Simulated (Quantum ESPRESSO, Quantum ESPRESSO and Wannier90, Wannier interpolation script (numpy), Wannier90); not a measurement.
# 2H CrTe2 monolayer: intrinsic Hall effects

Aim: the intrinsic anomalous Hall and Nernst conductivities of 2H CrTe2 monolayer, and how far they are converged.

Main program and level: Quantum ESPRESSO and Wannier90; PBE, plane waves, spinors with spin–orbit coupling; Wannier interpolation.

This is a report of a sequence of runs, with most program output left out.

## 1. The starting structure

The cell holds 3 atoms: 1 Cr and 2 Te. Cell: a = 3.529 Å, b = 3.529 Å, c = 16.590 Å, α = 90.0°, β = 90.0°, γ = 120.0°. own sheet built from covalent radii, 13 A of vacuum; start for a relaxation. Vacuum lies along c.

 

## 2. Coarse relaxation

The built sheet is only a guess, so atoms and in-plane cell are relaxed first, cheaply: no spin–orbit coupling and a coarse mesh. The height of the cell is held.

The input, relax.in:

```
&control
  calculation = 'vc-relax', prefix = 'w', outdir = './tmp', pseudo_dir = './pseudo', forc_conv_thr = 2e-03, etot_conv_thr = 1e-5, nstep = 45
/
&system
  ibrav = 0, nat = 3, ntyp = 2
  ecutwfc = 85
  occupations = 'smearing', smearing = 'fd', degauss = 0.003675
  nspin = 2
  starting_magnetization(1) = 0.321
/
&electrons
  conv_thr = 1e-09, mixing_beta = 0.4, electron_maxstep = 100
/
&ions
/
&cell
  cell_dofree = '2Dxy', press_conv_thr = 2.0
/
CELL_PARAMETERS angstrom
 3.5289800000 0.0000000000 0.0000000000
 -1.7644900000 3.0561860000 0.0000000000
 0.0000000000 0.0000000000 16.5900000000
ATOMIC_SPECIES
 Cr 1.0 Cr.upf
 Te 1.0 Te.upf
ATOMIC_POSITIONS crystal
 Cr 0.0000000000 0.0000000000 0.5000000000
 Te 0.3333333300 0.6666666700 0.6081270800
 Te 0.3333333300 0.6666666700 0.3918729200
K_POINTS automatic
 5 5 1 0 0 0
```

Launch:

```
$ OMP_NUM_THREADS=1 mpirun -n 4 pw.x -nk 4 -in relax.in > relax.out
```

Elapsed: 4.9 min, on 4 MPI ranks of Arm Neoverse V1, shared host; 20 min of CPU time.

Over 8 geometries the lattice constant goes from 3.529 to 3.660 Å and the thickness between the outer atoms from 3.59 to 3.41 Å; the total force ends at 0.0055 eV/Å.

## 3. Relaxation

A finer mesh and a tighter force limit carry the relaxation on; a new start also renews the basis for the changed cell.

The input, relax.in:

```
&control
  calculation = 'vc-relax', prefix = 'w', outdir = './tmp', pseudo_dir = './pseudo', forc_conv_thr = 4e-04, etot_conv_thr = 1e-5, nstep = 45
/
&system
  ibrav = 0, nat = 3, ntyp = 2
  ecutwfc = 85
  occupations = 'smearing', smearing = 'fd', degauss = 0.003675
  nspin = 2
  starting_magnetization(1) = 0.321
/
&electrons
  conv_thr = 1e-09, mixing_beta = 0.4, electron_maxstep = 100
/
&ions
/
&cell
  cell_dofree = '2Dxy', press_conv_thr = 0.5
/
CELL_PARAMETERS angstrom
 3.6596097305 0.0000000000 0.0000000000
 -1.8298048652 3.1693149945 0.0000000000
 0.0000000000 0.0000000000 16.5900000000
ATOMIC_SPECIES
 Cr 1.0 Cr.upf
 Te 1.0 Te.upf
ATOMIC_POSITIONS crystal
 Cr 0.0000000000 0.0000000000 0.5000000000
 Te 0.3333333333 0.6666666667 0.6028388206
 Te 0.3333333333 0.6666666667 0.3971611794
K_POINTS automatic
 7 7 1 0 0 0
```

It took 5.3 min on 4 MPI ranks.

Over 6 geometries the lattice constant goes from 3.660 to 3.665 Å and the thickness between the outer atoms from 3.41 to 3.40 Å; the total force ends at 0.0031 eV/Å.

## 4. The state with spin–orbit coupling

Without spin–orbit coupling the anomalous Hall conductivity of a collinear magnet vanishes, so the run uses two-component states. It also sets the energy scale for the windows of the Wannier step. With the coupling on, the direction of the moments lowers the symmetry and decides which components may be finite.

Starting order: parallel moments, majority spin along (0.00, 0.00, 1.00).

The input, scf.in:

```
&control
  calculation = 'scf', prefix = 'w', outdir = './tmp', pseudo_dir = './pseudo'
/
&system
  ibrav = 0, nat = 3, ntyp = 2
  ecutwfc = 80
  occupations = 'smearing', smearing = 'mv', degauss = 0.009996
  nbnd = 59
  noncolin = .true., lspinorb = .true.
  starting_magnetization(1) = 0.321, angle1(1) = 0.0000, angle2(1) = 0.0000
/
&electrons
  conv_thr = 1e-09, mixing_beta = 0.2, mixing_mode = 'plain', electron_maxstep = 100
/
CELL_PARAMETERS angstrom
 3.66545526 0.00000000 0.00000000
 -1.83272763 3.17437737 0.00000000
 0.00000000 0.00000000 16.59000000
ATOMIC_SPECIES
 Cr 1.0 Cr.upf
 Te 1.0 Te.upf
ATOMIC_POSITIONS crystal
 Cr -0.00000000 -0.00000000 0.50000000
 Te 0.33333333 0.66666667 0.60252612
 Te 0.33333333 0.66666667 0.39747388
K_POINTS automatic
 7 7 1 0 0 0
```

Launch:

```
$ OMP_NUM_THREADS=1 mpirun -n 4 pw.x -nk 4 -in scf.in > scf.out
```

Wall time 3 min (4 MPI ranks); 12 min of CPU time.

Read from the output:

| Quantity | Value |
| --- | --- |
| Fermi energy | 1.342 eV |
| magnetization | 0, 0, 2.07 μB |
| absolute magnetization | 3.38 μB |

Spin moment in the sphere by atom:

```
atom  x (μB)  y (μB)  z (μB)  size
 Cr1    0.00    0.00    2.50  2.50
 Te2    0.00    0.00   -0.19  0.19
 Te3    0.00    0.00   -0.19  0.19
```

The run ends ferromagnetic, in the typed pattern.

## 5. States along a path

A path that lies mostly off the mesh serves as the test of the interpolation.

The input, bands.in:

```
&control
  calculation = 'bands', prefix = 'w', outdir = './tmp', pseudo_dir = './pseudo', verbosity = 'low'
/
&system
  ibrav = 0, nat = 3, ntyp = 2
  ecutwfc = 80
  occupations = 'smearing', smearing = 'mv', degauss = 0.009996
  nbnd = 59
  noncolin = .true., lspinorb = .true.
  starting_magnetization(1) = 0.321, angle1(1) = 0.0000, angle2(1) = 0.0000
/
&electrons
  conv_thr = 1e-09, mixing_beta = 0.2, mixing_mode = 'plain', electron_maxstep = 100, diago_full_acc = .true.
/
CELL_PARAMETERS angstrom
 3.66545526 0.00000000 0.00000000
 -1.83272763 3.17437737 0.00000000
 0.00000000 0.00000000 16.59000000
ATOMIC_SPECIES
 Cr 1.0 Cr.upf
 Te 1.0 Te.upf
ATOMIC_POSITIONS crystal
 Cr -0.00000000 -0.00000000 0.50000000
 Te 0.33333333 0.66666667 0.60252612
 Te 0.33333333 0.66666667 0.39747388
K_POINTS crystal_b
4
 0.00000000 0.00000000 0.00000000 10
 0.50000000 0.00000000 0.00000000 10
 0.33333333 0.33333333 0.00000000 10
 0.00000000 0.00000000 0.00000000 10
```

Launch:

```
$ OMP_NUM_THREADS=1 mpirun -n 4 pw.x -nk 4 -in bands.in > bands.out
```

Run time: 3.9 min. Hardware: 4 MPI ranks.

## 6. States on the Wannier mesh

This interface needs every point of a uniform mesh, without symmetry, and many empty states for the outer window.

The input, nscf.in:

```
&control
  calculation = 'nscf', prefix = 'w', outdir = './tmp', pseudo_dir = './pseudo', verbosity = 'low'
/
&system
  ibrav = 0, nat = 3, ntyp = 2
  ecutwfc = 80
  occupations = 'smearing', smearing = 'mv', degauss = 0.009996
  nbnd = 122
  noncolin = .true., lspinorb = .true.
  starting_magnetization(1) = 0.321, angle1(1) = 0.0000, angle2(1) = 0.0000
  nosym = .true., noinv = .true.
/
&electrons
  conv_thr = 1e-09, mixing_beta = 0.2, mixing_mode = 'plain', electron_maxstep = 100, diago_full_acc = .true.
/
CELL_PARAMETERS angstrom
 3.66545526 0.00000000 0.00000000
 -1.83272763 3.17437737 0.00000000
 0.00000000 0.00000000 16.59000000
ATOMIC_SPECIES
 Cr 1.0 Cr.upf
 Te 1.0 Te.upf
ATOMIC_POSITIONS crystal
 Cr -0.00000000 -0.00000000 0.50000000
 Te 0.33333333 0.66666667 0.60252612
 Te 0.33333333 0.66666667 0.39747388
K_POINTS crystal
16
 0.0000000000 0.0000000000 0.0000000000 0.06250000
 0.0000000000 0.2500000000 0.0000000000 0.06250000
 0.0000000000 0.5000000000 0.0000000000 0.06250000
 ... (the rest of the uniform mesh)
```

Launch:

```
$ OMP_NUM_THREADS=1 mpirun -n 4 pw.x -nk 4 -in nscf.in > nscf.out
```

The job ended after 6.1 min (4 MPI ranks).

## 7. Overlaps, projections and spin matrices

Overlaps between neighbouring points give spreads and the position operator; the spin matrices serve the spin current.

The input, pw2wan.in:

```
&inputpp
  outdir = './tmp', prefix = 'w', seedname = 'w'
  write_mmn = .true., write_amn = .true., write_spn = .true., spn_formatted = .true.
/
```

Launch:

```
$ OMP_NUM_THREADS=1 mpirun -n 4 pw2wannier90.x -in pw2wan.in > pw2wannier90.out
```

Elapsed: 44 s, on 4 MPI ranks.

## 8. Wannier90

The subspace is chosen for smoothness across the zone with the frozen states kept; with no localisation steps the functions are the projections of the trial orbitals on that subspace.

The input, w.win:

```
num_wann = 28
num_bands = 94
exclude_bands = 1-28
dis_win_max = 19.69
dis_froz_max = 4.34
dis_num_iter = 100
dis_conv_tol = 1e-7
dis_mix_ratio = 0.8
num_iter = 0
conv_tol = 1e-6
conv_window = 4
num_print_cycles = 50
guiding_centres = true
spinors = true
spn_formatted = true
write_u_matrices = true
begin projections
f=-0.000000,-0.000000,0.500000:s;d
f=0.333333,0.666667,0.602526:s;p
f=0.333333,0.666667,0.397474:s;p
end projections
begin unit_cell_cart
ang
 3.66545526 0.00000000 0.00000000
 -1.83272763 3.17437737 0.00000000
 0.00000000 0.00000000 16.59000000
end unit_cell_cart
begin atoms_frac
Cr -0.00000000 -0.00000000 0.50000000
Te 0.33333333 0.66666667 0.60252612
Te 0.33333333 0.66666667 0.39747388
end atoms_frac
mp_grid = 4 4 1
begin kpoints
 0.0000000000 0.0000000000 0.0000000000
 0.0000000000 0.2500000000 0.0000000000
 0.0000000000 0.5000000000 0.0000000000
 ... (the rest of the uniform mesh)
end kpoints
```

Launch:

```
$ OMP_NUM_THREADS=1 mpirun -n 4 wannier90.x w > wannier90.out
```

This step gave:

| Item | Value |
| --- | --- |
| gauge-invariant spread | 35.38 Å² |
| diagonal spread | 0.08160 Å² |
| off-diagonal spread | 13.58 Å² |
| total spread | 49.04 Å² |

## 9. Check of the interpolation

Before any sum the model is held against the path.

The input, w.win:

```
(the same file with)
geninterp = true
```

Launch:

```
$ OMP_NUM_THREADS=1 postw90.x w > geninterp.out
```

Wannier model against the run's bands. The electronic bands at the labelled points (eV, zero at the Fermi level; # counts the bands kept):

```
  point    #11    #12    #13    #14    #15   #16   #17   #18
      Γ  -0.48  -0.24   0.06   1.42   1.91  2.08  2.42  2.50
halfway  -0.99  -0.79  -0.57   0.10   0.96  0.97  1.04  2.14
      M  -1.24  -0.79  -0.75  -0.49  -0.16  0.59  1.98  2.09
halfway  -1.31  -1.20  -0.82  -0.66  -0.07  0.99  1.38  2.10
      K  -1.42  -1.03  -0.96  -0.73   0.13  0.73  1.33  2.05
halfway  -1.29  -0.81  -0.68  -0.01   0.47  0.98  1.02  2.03
      Γ  -0.48  -0.24   0.06   1.42   1.91  2.08  2.42  2.50
```

The same for DFT:

```
point    #11    #12    #13    #14    #15   #16   #17   #18
    Γ  -0.48  -0.24   0.06   1.42   1.91  2.08  2.42  2.50
    M  -1.24  -0.79  -0.75  -0.49  -0.16  0.59  1.98  2.09
    K  -1.42  -1.04  -0.97  -0.72   0.15  0.86  1.26  2.10
    Γ  -0.48  -0.24   0.06   1.42   1.91  2.08  2.42  2.50
```

This step gave:

| Item | Value |
| --- | --- |
| miss along the path near the Fermi energy, r.m.s. | 0.0288 eV |
| miss along the path near the Fermi energy, largest | 0.172 eV |

## 10. Berry-phase sums

Now the model is summed over the zone. Several meshes show the convergence; the finer ones use the symmetry of the state to skip equivalent points.

A script takes Wannier90's subspace and gauge as they are, with no iterations of its own, and reads the exact spin matrices. Pairs of states closer than 0.02 eV are damped in the spin and orbital sums (the key broadening serves the optics alone). Meshes are rounded to multiples of the Wannier mesh, and the results are averaged over the point group, which imposes its zeros and equalities. The cell holds 16.6 Å along the normal, vacuum included. Logs give S/cm of that cell; tables and results give the sheet's conductance, and components with a current or field along the normal have no meaning. The axis is that of the majority spin, which the programs print as a positive magnetization.

The input, berry.in:

```
seed = w
model = wannier90
reduce_mesh = true
fermi_energy = 1.34168
temperature = 100
threads = 4
electrons = 18
moments = 0.000 -0.000 2.498  0.000 -0.000 -0.194  -0.000 0.000 -0.194
meshes = 52 52 1  108 108 1  164 164 1
outer_window = -11.31 19.69
frozen_window = -11.31 4.34
broadening = 0.1
plane = -0.5 -0.5 -0.0  1 0 0  0 1 0
plane_points = 61
node_window = 0.2
node_mesh = 14
```

Launch:

```
$ python berry.py berry.in
```

Elapsed: 7.4 s, on 4 threads; peak memory 0.14 GiB; 20 s of CPU time.

Counting electrons on the dense mesh moves the Fermi energy by -28 meV from the typed one; the mesh and smearing of the self-consistent run and the miss of the model all enter. All sums of the script use the moved value.

The model follows the run's bands within 1.5 eV of the Fermi energy to 29 meV r.m.s. and 172 meV at worst, inside the 50 and 400 meV that were set as limits.

On the meshes from coarse to fine the Hall conductance at 100 K reads -0.176, -0.174 and -0.171 e²/h. The last step changes it by about 2 %, in the same direction as the step before and not much less, so it is still drifting.

On the meshes from coarse to fine the spin Hall component z:xy at 100 K reads 0.054, 0.053 and 0.052 (hbar/e) e²/h. The value is small, and the last step changes it by about 8.6e-4.

T = 100 K, mesh [164, 164, 1]. Table of anomalous Hall conductivity, xy by shift of the Fermi energy, zero at the neutral filling:

```
shift of the Fermi energy (eV)  anomalous Hall conductivity, xy (e²/h)
                         -1.50                                    2.45
                         -1.35                                    1.15
                         -1.20                                   0.219
                         -1.05                                   0.761
                         -0.95                                   -1.15
                         -0.80                                   0.732
                         -0.65                                    1.51
                         -0.50                                    1.06
                         -0.35                                   0.169
                         -0.20                                   0.079
                         -0.05                                  -0.149
                          0.00                                  -0.171
                          0.05                                  -0.107
                          0.20                                   0.003
                          0.35                                  -0.025
                          0.50                                   -0.07
                          0.65                                  -0.124
                          0.80                                   -0.19
                          0.95                                  -0.148
                          1.05                                    0.87
                          1.20                                  -0.851
                          1.35                                  -0.886
                          1.50                                  -0.721
```

T = 100 K, mesh [164, 164, 1]. The spin Hall conductivity, z:xy by shift of the Fermi energy, zero at the neutral filling:

```
shift of the Fermi energy (eV)  spin Hall conductivity, z:xy ((hbar/e) e²/h)
                         -1.50                                        -0.445
                         -1.40                                          0.88
                         -1.35                                         0.806
                         -1.25                                         0.772
                         -1.20                                         0.815
                         -1.10                                           0.4
                         -1.00                                         0.221
                         -0.95                                        -0.243
                         -0.85                                         0.206
                         -0.75                                         0.647
                         -0.70                                          0.94
                         -0.60                                         0.896
                         -0.55                                         0.847
                         -0.45                                         0.236
                         -0.35                                         0.081
                         -0.30                                         0.029
                         -0.20                                        -0.045
                         -0.10                                        -0.021
                         -0.05                                          0.03
                          0.00                                         0.052
                          0.05                                         0.043
                          0.10                                         0.034
                          0.20                                         0.021
                          0.30                                          0.03
                          0.35                                         0.038
                          0.45                                         0.053
                          0.55                                         0.068
                          0.60                                         0.075
                          0.70                                         0.082
                          0.75                                         0.086
                          0.85                                         0.099
                          0.95                                         0.133
                          1.00                                          0.13
                          1.10                                         0.208
                          1.20                                         0.288
                          1.25                                         0.394
                          1.35                                         0.495
                          1.40                                         0.406
                          1.50                                         0.401
```

Sign(Ω) log10(1 + |Ω|/Å²), Ω along z of the filled states over k along [1.0, 0.0, 0.0] and k along [0.0, 1.0, 0.0].

Ten even steps from '_' (-1.45) to '@' (1.62), each cell a mean:
```
==++++++++++********++++++++++==--------------------------==
--====++++************++++++++==----------::::::::----------
------==++**##%%@@@@@@%%****==------------::::----::::------
----::::==++**##%%######****++--::::------::::--------::----
----..::::==++++--::::::--==++==--::..------::--------::::--
----::__..--====--::::..::--======::....::----::::::::::::--
----..____==****++----::::--==++**++--..__::--------::::----
----..____++******++==------==++******++::__..--------------
----......==**##****++==========++**##****::....::----------
----::::::--++******++====++++++==++******++--::::::--------
====------====++++++++==++######**==++++++++====--------====
++++++++++++++====--======++######========--====++++++++++++
++++++++++****++--::::----====****====----::::--++******++++
++++++++++**##%%**::..::::--============--::..::==%%%%**++++
++++++++++++**##@@##--::::--==++++++++++--::::::::@@@@****++
******************%%@@++----==++********++==----==@@@@******
********************##%%**++==++****##****++====**##%%******
********************++******++====++******++====++**##******
++******************++++++**++----::::::::..::::--==++**++++
++++****************++++++++==--::::..________..::--==++++++
++++++**************++++++++++----::::::::::::::::----==++++
++++++++++********++++++++++++==--------------------------==
```
Columns: k along [1.0, 0.0, 0.0] from -0.5 to 0.5; rows upwards: k along [0.0, 1.0, 0.0] from -0.5 to 0.5.

## 11. Size in conductance quanta

The log gives -40.0 S/cm for a cell 16.59 Å high. A sheet's conductance is that value times the height: -40.0 S/cm × 16.59×10⁻⁸ cm = -0.663×10⁻⁵ S. One quantum is e²/h = 3.874×10⁻⁵ S, so the sheet carries -0.171 e²/h, whatever the vacuum.

## 12. Summary of results

| Quantity | Value |
| --- | --- |
| state | ferromagnetic |
| anomalous Hall conductivity at 100 K, σ_xy | -0.171 e²/h |
| anomalous Nernst conductivity at 100 K | -0.057 nA/K, in doubt |
| spin Hall conductivity z:xy (spin:current,field) at 100 K | 0.052 (hbar/e) e²/h |
| Wannier functions | 28, miss along the path 29 meV r.m.s. near the Fermi energy |

In words: At 100 K the intrinsic Hall conductivity of the sheet is -0.171 e²/h. The spin Hall conductivity z:xy is 0.052 (hbar/e) e²/h. In doubt: the Nernst value (not checked against a second model). A shift of the Fermi energy by ±0.1 eV moves the largest component between -0.171 and -0.038 e²/h, so doping, disorder or another functional can change it much. The curvature on the map reaches about 108 Å². In the results only the spin Hall component with the spin along the moments is given; where spin–orbit splittings are small, it also hangs on the damping of close pairs (0.02 eV here). Only the intrinsic part is computed; wherever there are carriers, scattering adds side-jump and skew parts of either sign. The typed magnetic state was kept; it was not shown to be the lowest, and a real sample may order otherwise.

[Logs and program files are shortened in this print: banners, set-up blocks, solver, clock and traceback lines can be left out without a mark of their own.]

[Logs are printed without paths, hosts, clocks, repeated set-up lines and the standing remarks that a program may print on its own settings, such as how far it seeks lower states.]

[Hosts, paths, dates, database ids (printed as entryN), source tags and the programs' standing remarks are cut or masked in the printed files.]

[Where a cell is said to come from a database of computed structures, the database is the Materials Project.]

[Lattice constants of own cells that a recipe calls measured were typed without a cited source.]

[This study's Quantum ESPRESSO runs used version 7.5.]
